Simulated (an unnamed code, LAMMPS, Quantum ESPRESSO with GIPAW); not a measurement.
# Melt-quench, DFT and GIPAW on a model aluminate glass, part 3 of 3

LAMMPS, the unnamed code and Quantum ESPRESSO with GIPAW; PBE.

So far. Step 3 (Field gradients): The largest coupling is 145.7 MHz, on Ba9 (Ba[7]).

## Step 6: NMR parameters atom by atom

To read the numbers as a spectroscopist would, each atom is sorted by its first and second neighbours.

To turn shieldings into shifts, lines fitted to measured solids are used. 27Al: δ = (560.1 − σ) / 0.902, zero at aqueous Al3+, fitted to 7 measured sites in Al2O3, Al2PO4(OH)3, Al2SiO5, AlOOH, AlPO4 and Na2Al2B2O7, with a scatter of 4.1 ppm (standard error over the points kept). Those crystals were relaxed in atoms and cell by the unnamed code on the PAW set used for this model (soft_2). The σ that goes into the line is σ_iso plus the shape term of a spherical sample, 8.5 ppm here. Of the shifts, all of 27Al (fitted from 12.6 to 70.3 ppm) lie beyond the fitted range, where the error can exceed the scatter.

The shieldings hold no macroscopic shape term. Neighbours count within bond cut-offs, each next neighbour once, also across a shared edge; Qn counts bridges to any network cation, and angles are those at anions between two network cations; modifiers count anions within a fixed reach (Li 2.6, Na and Ca 3.0, Sr 3.2, Ba 3.4, K 3.45 Å to O), and bonds to H stay out of an anion's mean; (×n) marks like atoms. Qn is a tetrahedron with n bridging anions; a number in brackets is a coordination number. C_Q is for 27Al, 17O and 137Ba.

```
atom      surroundings                             further  mean bond (Å)  bridge angle (°)  σ_iso (ppm)  span (ppm)  δ_iso (ppm)  C_Q (MHz)   η_Q
 Al1             Al[4]  next 5 Al (an anion bridges three)          1.766               135        474.8        64.8         85.1       8.91  0.62
 Al2             Al[4]                           next 4 Al          1.784               117        478.6        59.4         81.0      -7.74  0.88
 Al3             Al[4]  next 5 Al (an anion bridges three)          1.771               133        478.5        55.4         81.0      -7.20  0.61
 Al4             Al[4]  next 6 Al (an anion bridges three)          1.772               136        477.7        37.8         81.9      -5.14  0.97
 Al5             Al[4]                           next 4 Al          1.749               128        467.7        50.5         93.0      -5.49  0.71
 Al6             Al[4]  next 5 Al (an anion bridges three)          1.754               113        464.9        56.0         96.1       9.54  0.90
 Al7             Al[4]                           next 4 Al          1.770               136        471.1        48.0         89.2       7.07  0.32
 Al8             Al[4]  next 5 Al (an anion bridges three)          1.765               127        476.6        59.9         83.1      10.38  0.44
 Ba9             Ba[7]                                   -          2.828                 -         4977         443            -      145.7  0.37
Ba10             Ba[9]                                   -          2.852                 -         4969         329            -       75.8  0.68
Ba11             Ba[8]                                   -          2.801                 -         4842         613            -      -98.6  0.74
 O12  bridging Al-O-Al                           near 1 Ba          1.710               122        155.0           -            -       2.00  0.62
 O13  bridging Al-O-Al                           near 2 Ba          1.763               155        135.1           -            -      -3.33  0.45
 O14  bridging Al-O-Al                           near 1 Ba          1.750               133        142.7           -            -       2.91  0.87
 O15   O on 3 (AlAlAl)                           near 1 Ba          1.810                 -        197.5           -            -       2.77  0.47
 O16  bridging Al-O-Al                           near 1 Ba          1.726               139        151.6           -            -      -2.14  0.27
 O17  bridging Al-O-Al                           near 2 Ba          1.757               144        128.2           -            -      -2.56  0.41
 O18  bridging Al-O-Al                           near 3 Ba          1.794               134        149.3           -            -      -1.90  0.46
 O19  bridging Al-O-Al                           near 2 Ba          1.736               117        129.6           -            -       3.10  0.28
 O20   O on 3 (AlAlAl)                                   -          1.820                 -        200.5           -            -      -2.42  0.76
 O21  bridging Al-O-Al                           near 2 Ba          1.760               106        130.5           -            -      -1.81  0.40
 O22  bridging Al-O-Al                           near 1 Ba          1.765               127        139.7           -            -       2.22  0.97
 O23  bridging Al-O-Al                           near 2 Ba          1.775               119        103.5           -            -       2.83  0.18
 O24  bridging Al-O-Al                           near 2 Ba          1.764               111        102.6           -            -       1.64  0.46
 O25  bridging Al-O-Al                           near 2 Ba          1.740               136        139.6           -            -      -2.48  0.69
 O26  bridging Al-O-Al                           near 2 Ba          1.773               118        118.8           -            -      -1.42  0.60
```

Gathered by surroundings (P_Q = |C_Q| (1 + η²/3)^½):

```
nucleus      surroundings  atoms  scale  mean (ppm)     range (ppm)  mean P_Q (MHz)
   27Al             Al[4]      8  δ_iso        86.3    81.0 to 96.1            8.28
    17O  bridging Al-O-Al     13  σ_iso       132.8  102.6 to 155.0            2.45
    17O   O on 3 (AlAlAl)      2  σ_iso       199.0  197.5 to 200.5            2.76
  137Ba             Ba[8]      1  σ_iso        4842               -          107.18
  137Ba             Ba[9]      1  σ_iso        4969               -           81.45
  137Ba             Ba[7]      1  σ_iso        4977               -          149.04
```

Simulated spectrum: 27Al fast MAS, 23.5 T (260.9 MHz), central transition to second order, lines broadened by 4 ppm; rigid lattice, with dipolar and J couplings and satellite transitions left out.

δ (ppm), intensity and a bar:
```
    113.5       0.00 
    111.5       0.00 
    109.4       0.00 
    107.3       0.00 
    105.2       0.00 
    103.2       0.00 
    101.1       0.01 
     99.0       0.01 
     96.9       0.04 #
     94.9       0.10 ###
     92.8       0.25 #######
     90.7       0.44 #############
     88.6       0.53 ################
     86.6       0.54 ################
     84.5       0.55 ################
     82.4       0.60 ##################
     80.4       0.81 ########################
     78.3       0.99 ##############################
     77.8       1.00 ##############################
     76.2       0.95 ############################
     74.1       0.76 #######################
     72.1       0.51 ###############
     70.0       0.33 ##########
     67.9       0.20 ######
     65.8       0.11 ###
     63.8       0.05 ##
     61.7       0.03 #
     59.6       0.02 #
     57.5       0.01 
     55.5       0.00 
     53.4       0.00 
     51.3       0.00 
     49.2       0.00 
     47.2       0.00 
     45.1       0.00 
     43.0       0.00 
     41.1       0.00
```

Well-separated maxima, weaker and overlapping ones left out (ppm: height): 77.8: 1.00.

## Step 7: Results

```yaml
non_bridging_anions_per_network_cation: 0.00
27al_al_with_4_neighbours: 8 atoms, mean δ_iso 86.3 ppm, mean P_Q 8.28 MHz
17o_bridging_al_o_al: 13 atoms, mean σ_iso 132.8 ppm, mean P_Q 2.45 MHz
17o_o_on_3_alalal: 2 atoms, mean σ_iso 199.0 ppm, mean P_Q 2.76 MHz
137ba_ba_with_8_neighbours: 1 atom, mean σ_iso 4842 ppm, mean P_Q 107.18 MHz
137ba_ba_with_9_neighbours: 1 atom, mean σ_iso 4969 ppm, mean P_Q 81.45 MHz
137ba_ba_with_7_neighbours: 1 atom, mean σ_iso 4977 ppm, mean P_Q 149.04 MHz
```

What this shows: The 26 atoms fall into 6 classes of surroundings; 27Al covers δ_iso 81.0 to 96.1 ppm over Al[4]. Over the 8 sites of class Al[4], δ_iso falls with the mean bond length, by 4.4 ppm for each 0.01 Å (correlation -0.83; few points, so a rough guide). Not shown: 1 further run without a result: gipaw.x (files without GIPAW data) reached its time limit. A cell this small, quenched at 20 K/ps, samples local units but gives no reliable shares of them. Strain and the lack of motion tend to raise the couplings of tetrahedral and modifier sites above measured ones. The cell's shape was held, which leaves principal stresses that differ by up to 6.5 GPa. In tests on four oxide crystals this set-up gave field gradients 4 to 9 % above those of a second PAW code at oxygen, and 6 % below at Al in corundum. The cell is left under a pressure of 6.7 GPa by the relaxation at fixed volume, which shifts bonds, angles and the values that follow them. Spin-orbit coupling is missing, which matters for the heavy atoms and their light neighbours. Semilocal functionals place the empty d states of Ba too low, which deshields neighbouring O and F too much. The response used a single k-point, (¼, ¼, ¼). In tests on three oxide cells of about 25 atoms that left errors of 1 to 3.5 ppm on Si and Al, under 1 ppm on B, Li and H and 5 to 12 ppm on O (r.m.s., against a shifted 2×2×2 mesh); other nuclei were not tested. Spans missed by up to 10 ppm on Si and Al and by tens of ppm on O, so none are given for anions.

Measured cost of this study's runs, whether or not they are used above (Ba3Al8O15, 26 atoms), on shared hosts:

| program | run | level | k-mesh | cutoff | hardware | wall time |
| --- | --- | --- | --- | --- | --- | --- |
| unnamed code | relaxation of atoms | PBE | 2×2×2 | 420 eV | 4 threads of Arm Neoverse V1 | 37 s |
| unnamed code | SCF and fields at the nuclei | PBE | 2×2×2 | 420 eV | 2 threads of Intel Xeon at 2.30GHz | 8.8 s |

Each time is that of one step. Some steps read the files of earlier runs, which need not all be listed here.

[Banner, clock, file and message-heading lines were taken out of the pw.x and gipaw.x logs.]

[Logs are printed without paths, hosts, clocks, repeated set-up lines and the standing remarks that a program may print on its own settings, such as how far it seeks lower states.]

[Hosts, paths, dates, database ids (printed as entryN), source tags and the programs' standing remarks are cut or masked in the printed files.]

[Where a shifted k mesh is named, it is that of the shielding runs; field gradients and relaxations by the unnamed code can have run on the unshifted mesh.]

[This study's Quantum ESPRESSO runs used a patched development version (8.0dev).]
